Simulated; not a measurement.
**TiCo: valence-band photoemission**

What would valence photoemission of TiCo look like, and what sets its shape?

Method: DFT, PBEsol, plane-wave PAW, default files, scalar-relativistic, in the first sound run; inputs show where later runs differ.

### Step 1. The starting structure

Symmetry: Pm-3m, No. 221, cubic system. The conventional cell has a = 2.986 Å, b = 2.986 Å, c = 2.986 Å, α = 90.00°, β = 90.00°, γ = 90.00°. Nearest to Co lie 8 Ti at 2.59 Å. Nearest to Ti lie 8 Co at 2.59 Å. Farther neighbours are not listed.

### Step 2. Self-consistent run, DOS and bands

The base run gives the projected DOS, from which the spectra are built. The DOS is taken on a denser mesh than the density.

input.yaml

```yaml
crystal:
  lattice:
    - [2.98611099, 0.0, 0.0]
    - [0.0, 2.98611099, 0.0]
    - [0.0, 0.0, 2.98611099]
  atoms:
    - { symbol: Co, position: [0.5, 0.5, 0.5], spin: 2.0 }
    - { symbol: Ti, position: [0.0, 0.0, 0.0], spin: 1.0 }
magnetization:
  spin_polarized: true
kpoints:
  mp_grid: { grid: [14, 14, 14] }
  band_path:
    path:
      - [[0.0, 0.0, 0.0], [0.0, 0.5, 0.0], [0.5, 0.5, 0.0], [0.0, 0.0, 0.0], [0.5, 0.5, 0.5], [0.0, 0.5, 0.0]]
      - [[0.5, 0.5, 0.5], [0.5, 0.5, 0.0]]
    npoints: 15
scf:
  occupations: { method: fermi_dirac, width: 0.05 }
  n_extra_bands: 8
hamiltonian:
  xc: pbesol
  pseudopotentials: { kind: paw }
output:
  forces: true
  stress: true
  dos:
    projected: true
    de: 0.05
    e_range: [-36, 12]
    nscf_kmesh: { grid: [22, 22, 22] }
  fatbands: true
```

The run is started by

```bash
$ dft run input.yaml --threads 2 --pin off --max-ram 4096MiB --backend cpu --events-out ev --progress --plain --runs-dir out
```

Numbers of over 12 decimals in the logs are rounded to 6 here.

The program printed:

```text
scf.n_extra_bands = 8 over 15 filled bands (N_el = 29.0): the run solves 23 bands
Engine: dft, x86_64-unknown-linux-gnu
Pseudopotentials: kind: paw
Pseudopotential: Co, paw, valence charge 17, recommended cutoff 420 eV (normal), Co.paw
Pseudopotential: Ti, paw, valence charge 12, recommended cutoff 420 eV (normal), Ti.paw
Functional definition: PBEsol
  exchange = pbesol_x
  correlation = pbesol_c
Crystal: 2 atoms, lattice volume = 26.627 Å³
Basis set: ecut = 420 eV, 485 PW (Γ), exchange–correlation on 40×40×40 points (8 copies of the dense FFT grid, shifted against one another)
Bands: 23, of which v1, the nominal top of the filled ones, is band 15 counted from 1 (14 counted from 0)
Symmetry: 48 space group operations
Space group: Pm-3m (ITA 221), of the structure as read, at distance tolerance 3.0e-5 Å
Magnetic group: BNS 221.92 (UNI 1594), of the structure as read, at distance tolerance 3.0e-5 Å
k-points: 120 of 2744
Non-local potential: Co, projectors of the file, l = 0: 3, l = 1: 2, l = 2: 3, l = 3: 1
Non-local potential: Ti, projectors of the file, l = 0: 3, l = 1: 2, l = 2: 3, l = 3: 1
PAW form: soft (Blöchl's): semilocal exchange-correlation on the pseudo side does not see the compensation charge
PAW frozen core: Co, regenerated for the run's functional, and the local potential with it (the file was generated under x = pbe(κ = 0.804, μ = 0.219515), c = pbe(β = 0.066725))
PAW frozen core: Ti, regenerated for the run's functional, and the local potential with it (the file was generated under x = pbe(κ = 0.804, μ = 0.219515), c = pbe(β = 0.066725))
PAW one-centre angular grid: Co, 590 points (default); XC on 64 Gauss nodes
PAW one-centre angular grid: Ti, 590 points (default); XC on 64 Gauss nodes
Initial density: superposition of atomic densities (chi_scale 0.1, normalization cell)
Starting moments: Σ|m| = 3 μB on 2 of 2 sites
Initial wavefunctions: pseudopotential atomic-orbital guess
Functional: x = pbesol(κ = 0.804, μ = 0.123457), c = pbesol(β = 0.046)
SCF iter   1: F=—  HF=-7568.327413 eV  |F-HF|=—  |Δ(HF+E_count)|=         —  Δρ=1.41e-1 (↑1.41e-1 ↓5.42e-2)  dr2=2.56e0  dr2_m=1.93e0  M=0.960 μB ∫|m|=1.166 μB  β_m=0.30  ethr=3.10e-3  ⟨swp⟩=4.4  Hψ=20741  notcnv=0  defer=2
Mixer restart at iter 1: flushing history
preconditioner: auto → none  [metal: Δε(μ)=0.030 eV  Ē_g=8.243 eV  σ=0.050 eV  W_gap=0.15  n_scr=6 (ndim 8)  ℏωp=25.9 eV  f_vac=0.000  D(μ)=1.06/eV (n_scr^D=6)  sad-step TF]
SCF iter   2: F=—  HF=-7567.212952 eV  |F-HF|=—  |Δ(HF+E_count)|=    1.11e0  Δρ=7.44e-2 (↑7.44e-2 ↓5.99e-2)  dr2=9.23e-1  dr2_m=9.39e-1  M=0.956 μB ∫|m|=1.153 μB  β_m=0.48  ethr=3.10e-3  ⟨swp⟩=2.3  Hψ=10730  notcnv=0  defer=431
SCF iter   3: F=—  HF=-7567.833523 eV  |F-HF|=—  |Δ(HF+E_count)|=   6.21e-1  Δρ=7.40e-2 (↑7.40e-2 ↓4.35e-2)  dr2=2.37e0  dr2_m=1.62e-1  M=0.900 μB ∫|m|=1.176 μB  β_m=0.39  ethr=3.10e-3  ⟨swp⟩=3.1  Hψ=10890  notcnv=0  defer=431
SCF iter   4: F=—  HF=-7567.555535 eV  |F-HF|=—  |Δ(HF+E_count)|=   2.78e-1  Δρ=1.67e-2 (↑5.71e-3 ↓1.67e-2)  dr2=2.40e-2  dr2_m=2.71e-2  M=0.906 μB ∫|m|=1.111 μB  β_m=0.51  ethr=3.10e-3  ⟨swp⟩=2.4  Hψ=10767  notcnv=0  defer=344
SCF iter   5: F=—  HF=-7567.676765 eV  |F-HF|=—  |Δ(HF+E_count)|=   1.21e-1  Δρ=1.20e-2 (↑1.40e-3 ↓1.20e-2)  dr2=2.94e-2  dr2_m=8.24e-3  M=0.857 μB ∫|m|=1.050 μB  β_m=0.76  ethr=8.29e-5  ⟨swp⟩=2.0  Hψ=10308  notcnv=0  defer=350
SCF iter   6: F=—  HF=-7567.677907 eV  |F-HF|=—  |Δ(HF+E_count)|=   1.14e-3  Δρ=1.22e-2 (↑8.83e-3 ↓1.22e-2)  dr2=7.39e-2  dr2_m=1.12e-3  M=0.779 μB ∫|m|=0.949 μB  β_m=0.69  ethr=8.29e-5  ⟨swp⟩=2.5  Hψ=10846  notcnv=0  defer=350
SCF iter   7: F=—  HF=-7567.687565 eV  |F-HF|=—  |Δ(HF+E_count)|=   9.66e-3  Δρ=4.40e-3 (↑4.31e-3 ↓4.40e-3)  dr2=1.27e-2  dr2_m=5.97e-5  M=0.797 μB ∫|m|=0.967 μB  β_m=0.85  ethr=8.29e-5  ⟨swp⟩=2.2  Hψ=9979  notcnv=0  defer=342
SCF iter   8: F=—  HF=-7567.689453 eV  |F-HF|=—  |Δ(HF+E_count)|=   1.89e-3  Δρ=1.57e-3 (↑1.57e-3 ↓1.46e-3)  dr2=1.64e-3  dr2_m=3.72e-6  M=0.803 μB ∫|m|=0.968 μB  β_m=0.77  ethr=4.37e-5  ⟨swp⟩=2.2  Hψ=8418  notcnv=0  defer=342
SCF iter   9: F=—  HF=-7567.689561 eV  |F-HF|=—  |Δ(HF+E_count)|=   1.08e-4  Δρ=3.27e-4 (↑3.27e-4 ↓3.24e-4)  dr2=8.82e-5  dr2_m=5.72e-8  M=0.805 μB ∫|m|=0.968 μB  β_m=0.88  ethr=5.64e-6  ⟨swp⟩=2.1  Hψ=6602  notcnv=0  defer=342
SCF iter  10: F=—  HF=-7567.689568 eV  |F-HF|=—  |Δ(HF+E_count)|=   7.13e-6  Δρ=3.36e-5 (↑3.36e-5 ↓2.35e-5)  dr2=2.57e-7  dr2_m=1.47e-7  M=0.805 μB ∫|m|=0.967 μB  β_m=0.84  ethr=3.04e-7  ⟨swp⟩=2.2  Hψ=7186  notcnv=0  defer=342
SCF iter  11: F=—  HF=-7567.689568 eV  |F-HF|=—  |Δ(HF+E_count)|=   1.76e-7  Δρ=1.72e-5 (↑8.47e-6 ↓1.72e-5)  dr2=1.23e-7  dr2_m=1.58e-8  M=0.805 μB ∫|m|=0.967 μB  β_m=0.92  ethr=8.88e-10  ⟨swp⟩=2.2  Hψ=8570  notcnv=0  defer=342
SCF iter  12: F=—  HF=-7567.689568 eV  |F-HF|=—  |Δ(HF+E_count)|=   2.21e-8  Δρ=1.20e-5 (↑6.91e-6 ↓1.20e-5)  dr2=5.79e-8  dr2_m=1.70e-9  M=0.805 μB ∫|m|=0.967 μB  β_m=0.69  ethr=4.23e-10  ⟨swp⟩=2.1  Hψ=7298  notcnv=0  defer=342
SCF iter  13: F=-7567.689568 eV  HF=-7567.689568 eV  |F-HF|=3.99e-8  |Δ(HF+E_count)|=   2.32e-9  Δρ=9.68e-6 (↑4.71e-6 ↓9.68e-6)  dr2=4.42e-8  dr2_m=1.69e-9  M=0.805 μB ∫|m|=0.967 μB  ethr=2.00e-10  ⟨swp⟩=6.9  Hψ=20127  notcnv=0
SCF 1 converged in 13 iterations: F = -7567.689568 eV  dr2 = 4.42e-8
  greatest PAW one-centre occupation: 1.001 electrons in one spin orbital (limit 2), on the Co atom at site 0 (counted from 0), in its partial waves of l = 1
NSCF: frozen V_eff on 92 k-points
NSCF: frozen V_eff on 364 k-points
SCF converged after 13 iterations
Magnetization: 0.8048 μB (14.9024 up, 14.0976 down)
Absolute magnetization: 0.9730 μB (∫|ρ↑−ρ↓|, with the PAW one-centre terms)
Spin contamination: 0.0556 ħ² per cell (⟨S²⟩ above its minimum at these occupations)
Per-site moments (μB) at R_I (Å): [(0.877745, 1.066745), (-0.021685, 1.066745)]
Free energy (F): -7567.689568 eV
Harris-Foulkes:  -7567.689568 eV  (|F-HF|=3.99e-8)
Internal energy: -7567.671183 eV  (E = F + TS)
E sigma→0 (E₀):  -7567.680375 eV
Entropy (-TS):   -0.018385 eV (-9.193 meV/atom)
Fermi energy:    16.493700 eV
--- Per-component energies (eV) ---
  E_band       = -406.161385
  E_kinetic    = 728.910212
  E_local      = -3884.113601  (includes V_loc(G=0)·N_el)
  E_nonlocal   = 462.907914
  E_hartree    = 1635.858283
  E_xc         = -255.448829
  E_vxc        = -327.338052  (∫ρ·V_xc dr)
  E_paw        = -2505.063677  (= ΣΔE_a)
  E_vpaw       = -658.256488  (= ΣTr[D̂ρ^β])
  E_aug_tail   = 0.000152  (compensation charges beyond the density's cutoff)
  E_ewald      = -3751.049440
  E_core_change = 0.327804  (= ΣΔE_core)
  E_smearing   = -0.018385  (= −TS)
  E_closure    = 0.000000  (closes the sum)
  Σ components = -7567.689568   (vs F -7567.689568, Δ=0.00e0)
--- Forces (eV/Å), atoms counted from 1 ---
  atom   1  Co     0.00000000    -0.00000000     0.00000000
  atom   2  Ti    -0.00000000     0.00000000    -0.00000000
  max |Σ_I F_I| component: 7.64e-29 eV/Å
--- Stress (GPa, compression-positive) ---
       -7.675987       0.000000       0.000000
        0.000000      -7.675987       0.000000
        0.000000      -0.000000      -7.675987
  P = ⅓ Tr σ = -7.6760 GPa (-76.760 kbar)
--- Band table (eV; the first three rows and the last of 240) ---
  k-point 0 ↑: bands = [... 11 lower, 14.6610, 14.6610, 14.6610, 17.0128, 17.0128, 19.2076, 19.2076, 19.2076, ... 4 higher]
  k-point 1 ↑: bands = [... 11 lower, 14.6532, 14.6532, 14.6774, 16.9675, 17.0311, 19.0663, 19.0663, 19.1871, ... 4 higher]
  k-point 2 ↑: bands = [... 11 lower, 14.6326, 14.6326, 14.7242, 16.8352, 17.0705, 18.7081, 18.7081, 19.1289, ... 4 higher]
  k-point 119 ↓: bands = [... 11 lower, 14.3856, 14.3856, 14.3856, 16.4442, 16.4442, 19.6619, 19.6619, 23.5613, ... 4 higher]
```

Run time: 19 s. Hardware: 2 threads of AMD EPYC 7R43, shared host; peak memory 0.49 GiB.

The column dr2 measures how far the density is from self-consistency, as an energy; F and HF (Harris–Foulkes) agree once it is small.

This step gave:

| Property | Result |
| --- | --- |
| free energy | -7567.6896 eV |
| energy at zero smearing | -7567.6804 eV |
| smearing term TS | 0.01839 eV |
| Fermi energy | 16.49 eV |
| magnetization | 0.8048 μB |
| absolute magnetization | 0.9730 μB |
| site moments | 0.8777, -0.02169 μB |
| symmetry operations | 48 |
| pressure | -7.676 GPa |
| zero of energy | Fermi level |
| share of occupied states in no projected shell | 0.019 of the occupied states in the window |
| DOS at the Fermi level | 1.996 states/eV/cell |

The electronic bands at the labelled points (eV, zero at the Fermi level; # counts the bands kept):

```
          point  up #7  up #8  up #9  up #10  down #5  down #6  down #7  down #8
              Γ   0.52   0.52   2.71    2.71    -1.28    -1.28     1.01     1.01
0.47 of the way   0.07   0.57   1.64    1.64    -1.34    -1.10     0.43     1.13
              X  -0.72  -0.54   0.67    0.67    -1.36    -0.83    -0.80     0.51
0.53 of the way  -0.86   0.50   1.12    1.79    -1.62    -1.11     0.15     0.61
              M   0.57   0.57   1.12    2.50    -0.08     0.23     0.57     0.57
0.47 of the way   0.21   0.62   0.68    1.49    -1.53    -1.27     0.63     0.74
              Γ   0.52   0.52   2.71    2.71    -1.28    -1.28     1.01     1.01
0.47 of the way   0.51   0.51   1.56    1.56    -1.91    -1.87     0.96     0.96
              R  -1.36  -1.36   3.22    3.22    -2.11    -2.11    -0.05    -0.05
0.47 of the way  -0.94  -0.03   1.40    2.44    -1.92    -1.45     0.15     0.54
              X  -0.72  -0.54   0.67    0.67    -1.36    -0.83    -0.80     0.51
      jump to R  -1.36  -1.36   3.22    3.22    -2.11    -2.11    -0.05    -0.05
0.53 of the way  -0.99  -0.77   1.80    3.17    -0.91    -0.91    -0.07     0.22
              M   0.57   0.57   1.12    2.50    -0.08     0.23     0.57     0.57
```

Of the projections kept (Co s, Co d, Ti s, Ti d, not projected), the largest for each band there; the rest of the weight can lie on other orbitals:

```
point               up #7               up #8      up #9     up #10    down #5    down #6             down #7             down #8
    Γ           Ti d 0.70           Ti d 0.70  Ti d 0.90  Ti d 0.90  Co d 0.87  Co d 0.87           Ti d 0.57           Ti d 0.57
    X           Ti d 0.99           Co d 0.64  Ti d 0.98  Ti d 0.98  Co d 0.99  Co d 1.00           Ti d 0.99           Co d 0.74
    M  not projected 1.00  not projected 1.00  Ti d 0.72  Ti d 0.79  Co d 1.00  Co d 0.72  not projected 1.00  not projected 1.00
    Γ           Ti d 0.70           Ti d 0.70  Ti d 0.90  Ti d 0.90  Co d 0.87  Co d 0.87           Ti d 0.57           Ti d 0.57
    R           Co d 1.00           Co d 1.00  Ti d 1.00  Ti d 1.00  Ti d 0.94  Ti d 0.94           Co d 1.00           Co d 1.00
    X           Ti d 0.99           Co d 0.64  Ti d 0.98  Ti d 0.98  Co d 0.99  Co d 1.00           Ti d 0.99           Co d 0.74
```

The DOS has structure finer than the step of the table below, so its rows give means over 2 eV, whole bins alone (the curve runs from -34.9 to 9.32 eV). Peaks (eV: height): total -33.3: 19.0, -33.1: 19.9, -2.2: 6.67, 2.4: 5.39; Co 3d -2.7: 3.25, -2.2: 5.03, -1.7: 3.68, 0.2: 1.74; Ti 3d -2.2: 1.36, 0.5: 2.70, 1.0: 2.61, 2.4: 4.55; Ti 4s -4.5: 0.189, -3.6: 0.417, 3.9: 0.423, 8.5: 0.324; Co 4s -33.4: 0.117, -4.3: 0.417, 1.0: 0.117, 8.5: 0.605.

* holds the states left over by the projection beside any projected weight of its own, shared among the starred shells. DOS against E, zero at the Fermi level; means over each step; 7 of 8 lines; values in states/eV/cell:

```
E (eV)   total    Co 3d   Ti 3d   Ti 4s    Co 4s   Ti 4p*   Co 4p*
   -32   0.127   1.7e-4  9.6e-5  9.5e-5   4.1e-5        0   6.0e-6
   -30       0        0       0       0        0        0        0
   -28       0        0       0       0        0        0        0
   -26       0        0       0       0        0        0        0
   -24       0        0       0       0        0        0        0
   -22       0        0       0       0        0        0        0
   -20       0        0       0       0        0        0        0
   -18       0        0       0       0        0        0        0
   -16       0        0       0       0        0        0        0
   -14       0        0       0       0        0        0        0
   -12       0        0       0       0        0        0        0
   -10       0        0       0       0        0        0        0
    -8  0.0303   2.8e-5  5.7e-5  0.0200  0.00994   2.1e-4   7.0e-5
    -6   0.254  0.00791  0.0112   0.133   0.0957  0.00476  0.00144
    -4    1.67    0.774   0.445   0.199    0.225   0.0192   0.0125
    -2    3.93     2.91   0.750  0.0783   0.0642   0.0661   0.0601
     0    2.33    0.853    1.24  0.0467   0.0630   0.0648   0.0646
     2    2.50    0.351    2.01  0.0368   0.0472   0.0283   0.0282
     4   0.742   0.0366   0.336   0.145   0.0553   0.0844   0.0844
     6   0.451   0.0138  0.0704  0.0579   0.0515    0.129    0.129
     8   0.632  0.00826  0.0526  0.0979    0.210    0.132    0.131
```

Sums over each group's atoms; a table of it gives point samples, which can step over narrow peaks. Table of DOS of the group by E, zero at the Fermi level; values in states/eV:

```
E (eV)  Co1: Co 3d  Ti2: Ti 3d  Ti2: Ti 4s  Co1: Co 4s  Ti2: Ti 3p
 -10.0           0           0           0           0           0
  -7.5      1.9e-5      4.1e-5      0.0431      0.0206           0
  -5.0      0.0344      0.0421       0.174       0.169           0
  -2.5        2.70       0.663      0.0213      0.0365           0
   0.0       0.787       0.991      0.0604      0.0379           0
   2.5       0.562        3.51      0.0465      0.0431           0
   5.0      0.0252       0.161       0.118      0.0732           0
   7.5     0.00264     0.00959      0.0102      0.0570           0
```

Simulated valence spectra by photon energy, shown to 13 eV, since a deeper line would dwarf them at some energies; the 100 % can be that line's tail at the edge; this run's widths, added to any smearing of the DOS itself: Gaussian 0.15 eV, Lorentzian 0.1 eV. Table of intensity by binding energy, zero at the Fermi level; values in % of the maximum within 13 eV:

```
binding energy (eV)  21.2 eV  150 eV  1486.7 eV  8047.8 eV
               -1.0    0.574   0.399      0.415      0.489
               -0.5     1.26   0.754      0.758      0.905
                0.0     23.0    9.36       8.40       10.3
                0.5     27.9    13.9       14.1       24.2
                1.0     25.0    23.7       25.1       26.0
                1.5     65.5    63.1       65.2       53.4
                2.0     90.9    93.5       94.5       56.4
                2.5     59.9    59.8       59.8       31.7
                3.0     56.5    45.4       46.7       48.8
                3.5     55.5    38.8       43.3       79.4
                4.0     26.6    14.1       20.0       79.8
                4.5     15.7    7.63       15.5       89.1
                5.0     4.51    2.08       7.69       56.5
                5.5     2.46    1.08       5.60       44.2
                6.0     1.53   0.650       4.31       35.1
                6.5     1.02   0.428       3.29       27.1
                7.0    0.681   0.293       2.35       19.3
                7.5    0.391   0.189       1.24       9.80
                8.0    0.145   0.106      0.207      0.939
                8.5    0.113  0.0865      0.141      0.482
                9.0   0.0931  0.0730      0.114      0.335
                9.5   0.0787  0.0627     0.0964      0.257
               10.0   0.0677  0.0547     0.0844      0.209
               10.5   0.0590  0.0482     0.0755      0.176
               11.0   0.0519  0.0429     0.0688      0.152
               11.5        -  0.0385     0.0635      0.134
               12.0        -  0.0348     0.0594      0.121
               12.5        -  0.0317     0.0562      0.110
```

Maxima picked by a test of local sharpness, so broad peaks and shoulders can be missing; peaks within 0.45 eV of a curve's cut are left out. Valence peaks, by row:

```
photon energy (eV)  binding energy (eV)  height (% of the maximum within 13 eV)  main shell  its share (%)
              21.2                  3.5                                    56.5       Ti 3d          69.73
              21.2                 3.05                                   57.63       Ti 3d          66.49
              21.2                  2.7                                   64.64       Ti 3d          58.74
              21.2                 2.15                                     100       Ti 3d          56.56
              21.2                 0.15                                   36.03       Ti 3d          87.65
               150                 33.2                                   133.4       Ti 3p          99.43
               150                  3.5                                   39.56       Co 3d          81.25
               150                 2.65                                   62.18       Co 3d          89.26
               150                 2.15                                     100       Co 3d          89.86
              1487                 33.2                                    1201       Ti 3p          99.83
              1487                  3.5                                   44.11       Co 3d          75.63
              1487                 3.05                                    47.1       Co 3d          84.81
              1487                 2.65                                      62       Co 3d          92.91
              1487                 2.15                                     100       Co 3d          93.27
              8048                 33.2                                    1685       Ti 3p          99.18
              8048                  4.3                                     100       Co 4s          78.76
              8048                 3.55                                    81.8       Ti 4s          48.56
              8048                 2.05                                   56.89       Co 3d          51.81
              8048                  1.6                                   55.71       Co 3d          37.42
              8048                 0.65                                   27.05       Co 4s          60.42
```

The intensity has structure finer than the step of the table below, so its rows give means over 2 eV, whole bins alone (the curve runs from -34.9 to 1.43 eV). Peaks (eV: height): Co L-alpha -2.1: 100.0; Ti L-alpha -2.1: 99.8, -0.3: 50.8.

Shapes are the site's partial DOS without matrix elements, which overweights lines from ligand s bands. Table of intensity by emission energy less the core level's binding energy, zero at the Fermi level; means over each step; values in % of the unpolarised maximum:

```
emission energy less the core level's binding energy (eV)  Co L-alpha  Ti L-alpha
                                                      -32      0.0655       0.134
                                                      -30      0.0243      0.0184
                                                      -28      0.0262      0.0184
                                                      -26      0.0303      0.0208
                                                      -24      0.0359      0.0245
                                                      -22      0.0435      0.0296
                                                      -20      0.0539      0.0367
                                                      -18      0.0686      0.0468
                                                      -16      0.0904      0.0618
                                                      -14       0.125      0.0857
                                                      -12       0.183       0.127
                                                      -10       0.297       0.211
                                                       -8       0.576       0.442
                                                       -6        1.97        2.82
                                                       -4        26.0        47.3
                                                       -2        77.0        78.9
                                                        0        12.8        27.7
```

[end of part 1 of 3]

[Logs are printed without paths, hosts, clocks, repeated set-up lines and the standing remarks that a program may print on its own settings, such as how far it seeks lower states.]

[Hosts, paths, dates, database ids (printed as entryN), source tags and the programs' standing remarks are cut or masked in the printed files.]

[Maps of the electrostatic potential energy from the program leave out the sawtooth potential of an applied field or a dipole correction, so their vacuum need not be flat; work functions include it.]

[Peak lists hold at most the 14 tallest peaks of each spectrum; further lines can be left out.]
